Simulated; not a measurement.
# Alpha-Ga2Se3 ferroelectric layer monolayer in a perpendicular field, part 3 of 3

Aim: how the alpha-Ga2Se3 ferroelectric layer monolayer screens a field along its normal, and what the field does to its bands. A positive field points along +c.

Plane-wave DFT, PBE-D3(BJ), built-in PAW (set soft_1); PAW set soft_1 (the session's first sound run).

So far, gap along the path (eV): step 3 (single point, field 0) 1.04; step 5 (field -0.05 V/Å) 1.05; step 6 (field 0.1 V/Å) 1.01; step 7 (field 0.2 V/Å) 0.985; step 8 (field 0.3 V/Å) 0.957.

### 10. Varying the input

This step: plane-wave DFT, PBE-D3(BJ), built-in PAW (set soft_1).

A run with a changed input: it repeats the earlier run at 0.05 V/Å with crystal.symmetry to detect: false and scf.n_extra_bands to 16.

File input.yaml:

```yaml
crystal:
  lattice:
    - [3.7914617708, 0.0, 0.0]
    - [-1.8957308854, 3.283502211, 0.0]
    - [0.0, 0.0, 24.3416473423]
  atoms:
    - { symbol: Se, position: [0.0, 0.0, 0.3697366852] }
    - { symbol: Ga, position: [0.3333333333, 0.6666666667, 0.4171518288] }
    - { symbol: Se, position: [0.3333333333, 0.6666666667, 0.5133697205] }
    - { symbol: Ga, position: [0.6666666667, 0.3333333333, 0.5787506447] }
    - { symbol: Se, position: [0.0, 0.0, 0.6302633148] }
  symmetry: { detect: false }
kpoints:
  mp_grid: { grid: [12, 12, 1] }
  band_path:
    path: [[0, 0, 0], [0.5, 0, 0], [0.33333333, 0.33333333, 0], [0, 0, 0]]
    npoints: 16
hamiltonian:
  xc: pbe
  dispersion: d3bj
  pseudopotentials: { kind: paw, paw: { folder: soft_1 } }
scf:
  occupations: { method: fermi_dirac, width: 0.02585 }
  convergence: { dr2_threshold: 1.0e-10 }
  n_extra_bands: 16
efield:
  axis: 3
  dipole_correction: true
  ramp_position: 0.97
  ramp_width: 0.06
  amplitude: 0.05
output:
  write_potential: true
  write_density: true
  volumetric_format: npy
```

The run is started by

```sh
$ dft run input.yaml --threads 4 --pin off --max-ram 6144MiB --backend cpu --events-out ev --progress --plain --runs-dir out
```

Numbers of over 12 decimals in the logs are rounded to 6 here.

Log:

```text
[...]
Crystal: 5 atoms, lattice volume = 303.036 Å³
Basis set: ecut = 420 eV, 5913 PW (Γ)
Bands: 53, of which v1, the nominal top of the filled ones, is band 37 counted from 1 (36 counted from 0)
Symmetry: 1 space group operations
k-points: 74 of 144 (time reversal used)
[...]
SCF iter  14: F=-23977.129290 eV  HF=-23977.129290 eV  |F-HF|=1.53e-10  |Δ(HF+E_count)|=  1.67e-10  Δρ=9.23e-8  dr2=1.00e-10  ethr=1.00e-12  p=-0.051 e·Å  D=-3.04e-2 V/Å  ΔV_dip=0.74 eV  dr2_dipole=3.98e-12  V_vac-E_F(+/−)=5.79/3.94 eV  ⟨swp⟩=13.3  Hψ=19586  notcnv=0
SCF 1 converged in 14 iterations: F = -23977.129290 eV  dr2 = 1.00e-10
[...]
SCF converged after 14 iterations
Free energy (F): -23977.129290 eV
[...]
Internal energy: -23977.129290 eV  (E = F + TS)
E sigma→0 (E₀):  -23977.129290 eV
Fermi energy:    0.061792 eV
Dipole field:    D = -0.030418 V/Å  (p = -0.050940 e·Å, saw-weighted, corrected)
Work function:   not extracted (applied field tilts the vacuum); planar V_es + V_field profile in the machine report
[...]
--- Band table (eV; the first three rows and the last of 74) ---
  k-point 0: bands = [... 33 lower, -0.8164, -0.8164, -0.6822, -0.6822, 0.5498, 1.5750, 3.2388, 3.8122, ... 12 higher]
  k-point 1: bands = [... 33 lower, -1.4472, -1.1235, -0.8989, -0.5233, 0.9994, 1.9803, 3.4924, 3.6980, ... 12 higher]
  k-point 2: bands = [... 33 lower, -1.8256, -1.5549, -1.3930, -0.4778, 1.4979, 2.2533, 3.2272, 4.0799, ... 12 higher]
  k-point 73: bands = [... 33 lower, -2.8325, -2.5937, -1.5443, -0.7773, 0.6940, 1.0756, 2.3352, 4.0553, ... 12 higher]
```

It took 37 s on 4 threads of AMD EPYC 7R13 (Zen 3), shared host; peak memory 1.5 GiB; 2.4 min of CPU time.

Numbers from this step:

| Property | Result |
| --- | --- |
| gap on the k-mesh | 1.028 eV |
| dipole along the normal | -0.05094 e·Å |
| gap along the path | 1.026 eV |
| smallest direct gap along the path | 1.232 eV |
| gap, the smaller of path and mesh | 1.026 eV |

The electronic bands at the labelled points (eV, zero at the Fermi level of the run, which the smearing sets inside the gap):

```tsv
point	band 34	band 35	band 36	band 37	band 38	band 39	band 40	band 41
Γ	-0.88	-0.88	-0.74	-0.74	0.49	1.51	3.18	3.75
halfway	-2.30	-2.03	-1.61	-0.61	1.29	1.94	2.95	4.18
M	-2.89	-2.66	-1.61	-0.84	0.63	1.01	2.27	3.99
halfway	-3.12	-2.97	-2.02	-1.12	1.31	1.69	3.11	4.13
K	-3.39	-3.03	-2.59	-1.08	1.41	1.95	3.58	4.46
halfway	-3.08	-1.84	-1.50	-1.21	1.72	2.40	3.35	3.73
Γ	-0.88	-0.88	-0.74	-0.74	0.49	1.51	3.18	3.75
```

```tsv
quantity	this run	earlier run	difference
dipole along the normal (e·Å)	-0.05094	-0.05093	-8.6e-6
gap along the path (eV)	1.026	1.026	6.0e-6
smallest direct gap along the path (eV)	1.232	1.232	6.0e-6
gap on the k-mesh (eV)	1.028	1.028	5.9e-6
```

Nothing in the table moves by 0.01 in its unit (for the dipole 0.5 % and 5e-5 e·Å). The run took 14 SCF cycles against 15.

The path shows an indirect gap of 1.03 eV (valence top between Γ and M, conduction bottom at Γ). The least direct gap is 1.23 eV.

### 11. A changed input

Another changed input: it repeats the earlier run at 0.05 V/Å with scf.mixing.algorithm to anderson, scf.mixing.beta to 0.05 and scf.mixing.ndim to 4.

input.yaml: that of step 10 with these lines changed.

```diff
@@ -11,3 +11,2 @@
     - { symbol: Se, position: [0.0, 0.0, 0.6302633148] }
-  symmetry: { detect: false }
 kpoints:
@@ -24,3 +23,3 @@
   convergence: { dr2_threshold: 1.0e-10 }
-  n_extra_bands: 16
+  mixing: { algorithm: anderson, beta: 0.05, ndim: 4 }
 efield:
```

Log:

```text
[...]
Crystal: 5 atoms, lattice volume = 303.036 Å³
Basis set: ecut = 420 eV, 5913 PW (Γ)
Bands: 45, of which v1, the nominal top of the filled ones, is band 37 counted from 1 (36 counted from 0)
Symmetry: 6 space group operations
[...]
k-points: 19 of 144 (time reversal used)
[...]
SCF iter  45: F=-23977.129290 eV  HF=-23977.129290 eV  |F-HF|=8.00e-11  |Δ(HF+E_count)|=  2.91e-11  Δρ=2.40e-7  dr2=9.90e-11  ethr=1.00e-12  p=-0.051 e·Å  D=-3.04e-2 V/Å  ΔV_dip=0.74 eV  dr2_dipole=1.15e-12  V_vac-E_F(+/−)=5.79/3.94 eV  ⟨swp⟩=11.3  Hψ=2620  notcnv=0
SCF 1 converged in 45 iterations: F = -23977.129290 eV  dr2 = 9.90e-11
[...]
SCF converged after 45 iterations
Stability not checked: this state was not tested for a lower state beside it, because the mixer in use, unlike msr1, does not test its closes by its own steps (another_mixer; see scf.mixing.algorithm and scf.lower_state_search)
Free energy (F): -23977.129290 eV
[...]
Internal energy: -23977.129290 eV  (E = F + TS)
E sigma→0 (E₀):  -23977.129290 eV
Fermi energy:    0.061793 eV
Dipole field:    D = -0.030417 V/Å  (p = -0.050939 e·Å, saw-weighted, corrected)
Work function:   not extracted (applied field tilts the vacuum); planar V_es + V_field profile in the machine report
[...]
--- Band table (eV; the first three rows and the last of 19) ---
  k-point 0: bands = [... 33 lower, -0.8164, -0.8164, -0.6821, -0.6821, 0.5498, 1.5750, 3.2388, 3.8122, ... 4 higher]
  k-point 1: bands = [... 33 lower, -1.4472, -1.1235, -0.8989, -0.5233, 0.9994, 1.9803, 3.4924, 3.6980, ... 4 higher]
  k-point 2: bands = [... 33 lower, -1.8256, -1.5549, -1.3930, -0.4778, 1.4979, 2.2533, 3.2272, 4.0799, ... 4 higher]
  k-point 18: bands = [... 33 lower, -3.3260, -2.9683, -2.5256, -1.0173, 1.4727, 2.0140, 3.6425, 4.5227, ... 4 higher]
```

Wall time 22 s (4 threads); peak memory 0.82 GiB; 84 s of CPU time.

Electronic bands along the path, in eV, zero at the Fermi level of the run, which the smearing sets inside the gap:

(Unchanged from step 10.)

```tsv
quantity	this run	earlier run	difference
dipole along the normal (e·Å)	-0.05094	-0.05093	-7.2e-6
gap along the path (eV)	1.026	1.026	4.0e-6
smallest direct gap along the path (eV)	1.232	1.232	4.0e-6
gap on the k-mesh (eV)	1.028	1.028	4.2e-6
```

Nothing in the table moves by 0.01 in its unit (for the dipole 0.5 % and 5e-5 e·Å). The run took 45 SCF cycles against 15.

On this path the gap is indirect, 1.03 eV, with the valence top between Γ and M and the conduction bottom at Γ. The least direct gap is 1.23 eV.

### 12. Results

| Item | Value |
| --- | --- |
| gap without field | 1.04 eV |
| ionisation energy, upper face | 6.00 eV |
| electron affinity, upper face | 4.96 eV |
| step between the vacuum levels | 1.15 eV |
| equivalent conductor thickness, atoms held | 8.22 Å |

The induced dipole equals that of a perfect conductor 8.22 Å thick, while the outer atoms lie 6.34 Å apart; an out-of-plane ε follows only once a thickness t is chosen, by 1 − 1/ε = 8.22 Å / t. The two faces differ: the vacuum level above lies 1.15 eV higher than the one below. The gap goes from 1.04 eV to 0.96 eV at 0.3 V/Å. Semilocal functionals give gaps that are too small, and excitons are not included. Spin-orbit coupling is left out.

[Logs are printed without paths, hosts, clocks, repeated set-up lines and the standing remarks that a program may print on its own settings, such as how far it seeks lower states.]

[Hosts, paths, dates, database ids (printed as entryN), source tags and the programs' standing remarks are cut or masked in the printed files.]

[Maps of the electrostatic potential energy from the program leave out the sawtooth potential of an applied field or a dipole correction, so their vacuum need not be flat; planar profiles and work functions include it.]
